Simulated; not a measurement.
# Lattice dynamics of ZrPbO3 (model cell, started as cubic perovskite with Zr in the octahedra)

Task: relax ZrPbO3 (model cell, started as cubic perovskite with Zr in the octahedra), then find its harmonic phonons.

Program: an electronic-structure code. Level of theory: DFT LDA, scalar-relativistic, plane waves, PAW; PAW set soft_1. Results are calculated unless marked as measured.

Report form: the programs' logs are mostly left out.

## 1. The structure

The structure is cubic, space group Pm-3m (No. 221). Conventional cell: a = 4.140 Å, b = 4.140 Å, c = 4.140 Å, α = 90.00°, β = 90.00°, γ = 90.00°. Pb has 12 O at 2.93 Å nearest. Zr has 6 O at 2.07 Å nearest. O has 2 Zr at 2.07 Å nearest. Farther neighbours and most contacts between anions are not listed.

## 2. Bringing the structure to rest

Harmonic phonons are second derivatives at a point where the forces vanish, and they are wanted at zero stress, so atoms and cell are relaxed first.

The input, input.yaml:

```yaml
crystal:
  lattice:
    - [4.14, 0.0, 0.0]
    - [0.0, 4.14, 0.0]
    - [0.0, 0.0, 4.14]
  atoms:
    - { symbol: Pb, position: [0.0, 0.0, 0.0] }
    - { symbol: Zr, position: [0.5, 0.5, 0.5] }
    - { symbol: O, position: [0.5, 0.5, 0.0] }
    - { symbol: O, position: [0.5, 0.0, 0.5] }
    - { symbol: O, position: [0.0, 0.5, 0.5] }
kpoints:
  mp_grid: { grid: [8, 8, 8] }
hamiltonian:
  xc: lda
  pseudopotentials: { kind: paw, paw: { folder: soft_1 }, xc_functional: pbe }
scf:
  occupations: { method: gaussian, width: 0.02 }
output:
  forces: true
  stress: true
  eigenvalues: true
relax:
  adjacent_minimum: "off"
  f_tol: 0.005
  max_steps: 80
  cell: { stress_tol: 0.05 }
```

The run is started by

```
dft run input.yaml --threads 4 --pin off --max-ram 16384MiB --backend cpu --events-out ev --progress --plain --runs-dir out
```

Wall time 9.2 s (4 threads of Arm Neoverse V1, shared host); peak memory 0.41 GiB; 32 s of CPU time.

Relaxation path:

```
step  energy less that of the first step (eV)  largest force component (eV/Å)  pressure (GPa)  volume (Å³)
   1                                   0.0000                          0.0000           -3.96        70.96
   2                                  -0.0213                          0.0000            2.07        68.63
   3                                  -0.0240                          0.0000           -0.07        69.41
   4                                  -0.0240                          0.0000            0.00        69.38
  5*                                  -0.0203                          0.0000           -0.10        69.38
   6                                  -0.0205                          0.0000            0.00        69.35
  7*                                  -0.0203                          0.0000            0.00        69.35
```

Relaxation steps marked * repeat the geometry before them on a plane-wave basis chosen anew for their cell, so energy and pressure can jump there.

The run keeps the 48 symmetry operations that it works with, so distortions that break them were not tested.

```
conventional cell, symmetrised  before  after  change
                         a (Å)   4.140  4.108  -0.8 %
                         b (Å)   4.140  4.108  -0.8 %
                         c (Å)   4.140  4.108  -0.8 %
              volume (Å³/atom)   14.19  13.87  -2.3 %
```

Final coordinates:

```cif
data_structure
_symmetry_space_group_name_H-M 'P 1'
_symmetry_Int_Tables_number 1
_cell_length_a 4.1084
_cell_length_b 4.1084
_cell_length_c 4.1084
_cell_angle_alpha 90.000
_cell_angle_beta 90.000
_cell_angle_gamma 90.000
_cell_volume 69.35
loop_
_atom_site_label
_atom_site_type_symbol
_atom_site_fract_x
_atom_site_fract_y
_atom_site_fract_z
_atom_site_occupancy
Pb1 Pb 0.00000 0.00000 0.00000 1
Zr2 Zr 0.50000 0.50000 0.50000 1
O3 O 0.50000 0.50000 0.00000 1
O4 O 0.50000 0.00000 0.50000 1
O5 O 0.00000 0.50000 0.50000 1
```

This step gave:

- pressure: -0.002156 GPa
- gap on the k-mesh: 2.365 eV
- volume per atom: 13.87 Å³
- direct gap on mesh: 2.365 eV

In this step the volume went from 14.19 to 13.87 Å³/atom.

## 3. Relaxing to small forces for the phonons, k-mesh 8×8×8

Phonons need a cell at rest on their own settings, so the relaxation is repeated with tight tolerances on forces and stress on the k mesh and occupations of the first response run.

input.yaml: that of step 2 with these lines changed.

```diff
@@ -2,5 +2,5 @@
   lattice:
-    - [4.14, 0.0, 0.0]
-    - [0.0, 4.14, 0.0]
-    - [0.0, 0.0, 4.14]
+    - [4.108431557, 0.0, 0.0]
+    - [0.0, 4.108431557, 0.0]
+    - [0.0, 0.0, 4.108431557]
   atoms:
@@ -17,3 +17,3 @@
 scf:
-  occupations: { method: gaussian, width: 0.02 }
+  occupations: { method: fixed }
 output:
@@ -22,6 +22,10 @@
   eigenvalues: true
+  write_density: true
+  write_potential: true
+  elf: true
+  volumetric_format: npy
 relax:
   adjacent_minimum: "off"
-  f_tol: 0.005
-  max_steps: 80
-  cell: { stress_tol: 0.05 }
+  f_tol: 0.001
+  max_steps: 60
+  cell: { stress_tol: 0.01 }
```

Elapsed: 3.1 s, on 4 threads; peak memory 0.4 GiB.

Little changed from the start: no atom moved by 0.005 Å and no cell edge by 0.1 %.

Valence density in the ac plane at fractional y = 0.500, with atoms of Zr and O within 0.2 Å of it. It is the smooth field of the valence electrons, not physical close to the nuclei.

Ten even steps from '_' (0.0 e/Å³) to '@' (7.7 e/Å³), each cell a mean:
```
__________::**##==..________
__________..::--::__________
______________..____________
____________....____________
::..______..----::..______..
++--..__..--++++==::____::==
@@**::__..==++++++--....--##
%%++..__..--++++++--..__::**
::..______..--==--..____..::
____________......__________
____________________________
____________..::..__________
__________..++**--..________
__________::%%@@++::________
```
Columns run along a (4.1 Å), rows up along c (4.1 Å). Atoms in or near the plane, at fractional coordinates: Zr at (0.50, 0.50), O at (0.50, 0.00), O at (0.00, 0.50).

ELF in the ac plane at fractional y = 0.500, with atoms of Zr and O within 0.2 Å of it. It is the smooth field of the valence electrons, not physical close to the nuclei.

Ten even steps from '0' (0.02) to '9' (0.82), each cell a mean:
```
00038987996200
00026999984100
32102455531012
76310134310146
99722699851389
89835987983599
48946952794597
69935965893598
99723799961499
88511356520268
43101234321023
10015799873100
00038998996200
00148964897300
```
Columns run along a (4.1 Å), rows up along c (4.1 Å). Atoms in or near the plane, at fractional coordinates: Zr at (0.50, 0.50), O at (0.50, 0.00), O at (0.00, 0.50).

Electrostatic potential energy in the ac plane at fractional y = 0.500, with atoms of Zr and O within 0.2 Å of it. With pseudopotentials it is smooth inside the atoms' cores, unlike the true potential.

Values in eV, 14 rows by 14 columns, each cell a mean:
```
 14  15  15  15  12  -8 -26 -30 -21  -1  15  15  15  15
 15  15  15  15  13   6 -13 -17  -7   9  14  15  15  15
 15  15  15  14  12   9   6   4   7  10  13  14  15  15
 15  15  14  12   8   2  -6  -8  -3   3  10  13  14  15
 -6   2  11   9  -3 -19 -34 -36 -29 -15   3  10   9  -1
-26 -19   2   6 -13 -34 -46 -46 -43 -29  -3   7  -7 -21
-38 -28  -7   3 -20 -40 -48 -48 -46 -36  -8   4 -17 -30
-32 -25  -3   4 -17 -38 -48 -48 -46 -34  -6   6 -13 -26
-13  -5  10   8  -5 -23 -38 -40 -34 -19   2   9   6  -8
 10  12  13  11   4  -5 -17 -20 -13  -3   8  12  13  12
 15  15  15  13  11   8   4   3   6   9  12  14  15  15
 15  15  15  15  13  10  -3  -7   2  11  14  15  15  15
 15  15  15  15  12  -5 -25 -28 -19   2  15  15  15  15
 15  15  15  15  10 -13 -32 -38 -26  -6  15  15  15  14
```
Columns run along a (4.1 Å; values clipped at the 3rd and 97th percentile), rows up along c (4.1 Å). Atoms in or near the plane, at fractional coordinates: Zr at (0.50, 0.50), O at (0.50, 0.00), O at (0.00, 0.50).

The forces vanish by symmetry and the pressure is -0.002 GPa, within the tolerances set. The cell now holds 13.87 Å³/atom.

## 4. A first phonon run

The phonons are first tried on the mesh that the gap suggested.

input.yaml, the sections that differ from step 3:

```yaml
output:
  eigenvalues: true
phonons:
  method: dfpt
  dielectric: true
  rigid_motions: translations
# crystal, kpoints, hamiltonian, scf: as in step 3
# relax: removed
```

Elapsed: 78 s, on 4 threads; peak memory 1.4 GiB; 4.5 min of CPU time.

Numbers from this step:

| Property | Result |
| --- | --- |
| sum-rule residual before enforcement | 2.96e-5 eV/Å² |
| miss of the charge sum rule | 0.002661 e |
| estimated error of the dielectric tensor | 0.02101 |
| estimated error of the Born charges | 0.02548 e |
| point group | m-3m |
| highest optical mode at the zone centre (no LO-TO term) | 575.3 cm⁻¹ |
| lowest optical zone-centre mode | -143.3 cm⁻¹ |
| mean high-frequency dielectric constant | 6.928 |
| largest Born charge (third of the trace) | 5.915 e |
| top of the zone-centre spectrum with the field | 708.4 cm⁻¹ |

The highest optical mode at Γ without the field comes at 575.3 cm⁻¹, but the log warns of the mesh: “the force constants stand on the 8×8×8 k-mesh, whose period is 13.64 times the interband length at k = (0.0000, 0.0000, -0.5000), direct gap 2.365 eV, under 14: take them and everything formed from them as unconverged”.

## 5. Tight relaxation, k-mesh 12×12×12

The k mesh is raised to 12×12×12 since a zone-centre run on the first mesh warned that it was too coarse for the force constants, and the cell is relaxed again on it.

input.yaml, the sections that differ from step 4:

```yaml
kpoints:
  mp_grid: { grid: [12, 12, 12] }
output:
  forces: true
  stress: true
  eigenvalues: true
relax:
  adjacent_minimum: "off"
  f_tol: 0.001
  max_steps: 60
  cell: { stress_tol: 0.01 }
# crystal, hamiltonian, scf: as in step 4
# phonons: removed
```

Elapsed: 7.1 s, on 4 threads; peak memory 0.45 GiB.

Little changed from the start: no atom moved by 0.005 Å and no cell edge by 0.1 %.

Numbers from this step:

```yaml
pressure: -0.002498 GPa
```

The forces vanish by symmetry and the pressure is -0.002 GPa, within the tolerances set. The cell now holds 13.87 Å³/atom.

## 6. Linear response at the zone centre

The zone centre comes first: it holds the modes that light can see, as far as symmetry allows. The response to a homogeneous field gives the Born charges and the dielectric tensor.

input.yaml: that of step 5 with these lines changed.

```diff
@@ -19,9 +19,6 @@
 output:
-  forces: true
-  stress: true
   eigenvalues: true
-relax:
-  adjacent_minimum: "off"
-  f_tol: 0.001
-  max_steps: 60
-  cell: { stress_tol: 0.01 }
+phonons:
+  method: dfpt
+  dielectric: true
+  rigid_motions: translations
```

Wall time 3.5 min (4 threads); peak memory 3.6 GiB; 13 min of CPU time.

This step gave:

| Quantity | Value |
| --- | --- |
| sum-rule residual before enforcement | 2.21e-5 eV/Å² |
| miss of the charge sum rule | 0.001367 e |
| estimated error of the dielectric tensor | 0.02008 |
| estimated error of the Born charges | 0.01935 e |
| mean high-frequency dielectric constant | 6.929 |
| largest Born charge (third of the trace) | 5.916 e |

Without the LO-TO term. Patterns of degenerate modes are one choice out of their space. Modes at Γ, with each element's share of the kinetic energy (negative means imaginary):

```
mode  frequency (cm⁻¹)  symmetry  Pb %  Zr %  O %
   1            -143.3       T1u    24     2   74
   2            -143.3       T1u    24     2   74
   3            -143.3       T1u    24     2   74
   4               0.0  acoustic    60    26   14
   5               0.0  acoustic    60    26   14
   6               0.0  acoustic    60    26   14
   7              27.7       T2u     0     0  100
   8              27.7       T2u     0     0  100
   9              27.7       T2u     0     0  100
  10             152.6       T1u    16    67   17
  11             152.6       T1u    16    67   17
  12             152.6       T1u    16    67   17
  13             575.3       T1u     0     5   95
  14             575.3       T1u     0     5   95
  15             575.3       T1u     0     5   95
```

Displacements in mode 1 (-143.3 cm⁻¹), the largest set to 1:
```
Pb1 -0.18  0.02 -0.23
Zr2  0.08 -0.01  0.11
O3   0.76 -0.09  0.42
O4   0.76 -0.04  1.00
O5   0.32 -0.09  1.00
```

Displacements in mode 13 (575.3 cm⁻¹), the largest set to 1:
```
Pb1 -0.01  0.00  0.00
Zr2 -0.10  0.00  0.00
O3  -0.19  0.00  0.00
O4  -0.19  0.00  0.00
O5   1.00  0.00  0.00
```

Optical modes at the zone centre, without and with the macroscopic field of the longitudinal modes; each column is sorted by frequency, so a row need not hold one and the same mode. Modes with and without the field, by row:

```
rank among optical modes  no field (cm⁻¹)  q along (1, 0, 0) (cm⁻¹)
                       1           -143.3                    -143.3
                       2           -143.3                    -143.3
                       3           -143.3                      27.7
                       4             27.7                      27.7
                       5             27.7                      27.7
                       6             27.7                      85.5
                       7            152.6                     152.6
                       8            152.6                     152.6
                       9            152.6                     319.7
                      10            575.3                     575.3
                      11            575.3                     575.3
                      12            575.3                     708.4
```

Born charge (rows field, columns displacement) (e), principal values of the symmetric part by kind of site:

```
atom  atoms with these values    low  middle   high   mean
 Pb1                        1   3.92    3.92   3.92   3.92
 Zr2                        1   5.92    5.92   5.92   5.92
  O3                        3  -4.87   -2.49  -2.49  -3.28
```

In full for Pb1:

```
3.92 0.00 0.00
0.00 3.92 0.00
0.00 0.00 3.92
```

High-frequency dielectric tensor:

```
6.93 0.00 0.00
0.00 6.93 0.00
0.00 0.00 6.93
```

Transverse modes; imaginary modes are left out. Infrared lines, with heights relative to the strongest:

```
position (cm⁻¹)  label  relative intensity
             28    T2u                 0.0
            153    T1u                  38
            575    T1u                 100
```

Before it was imposed, the acoustic sum rule was missed by 2.2e-5 eV/Å² and the charge sum rule by 0.0014 e. Small misses are needed for a sound result but don't prove that mesh and cutoff are converged. Against the first mesh the highest mode moved by +0.0 cm⁻¹. The lowest optical mode is imaginary, 143.3i cm⁻¹, so the energy falls along it.

(Part 1 of 2 ends here.)

[Logs are printed without paths, hosts, clocks, repeated set-up lines and the standing remarks that a program may print on its own settings, such as how far it seeks lower states.]

[Hosts, paths, dates, database ids (printed as entryN), source tags and the programs' standing remarks are cut or masked in the printed files.]
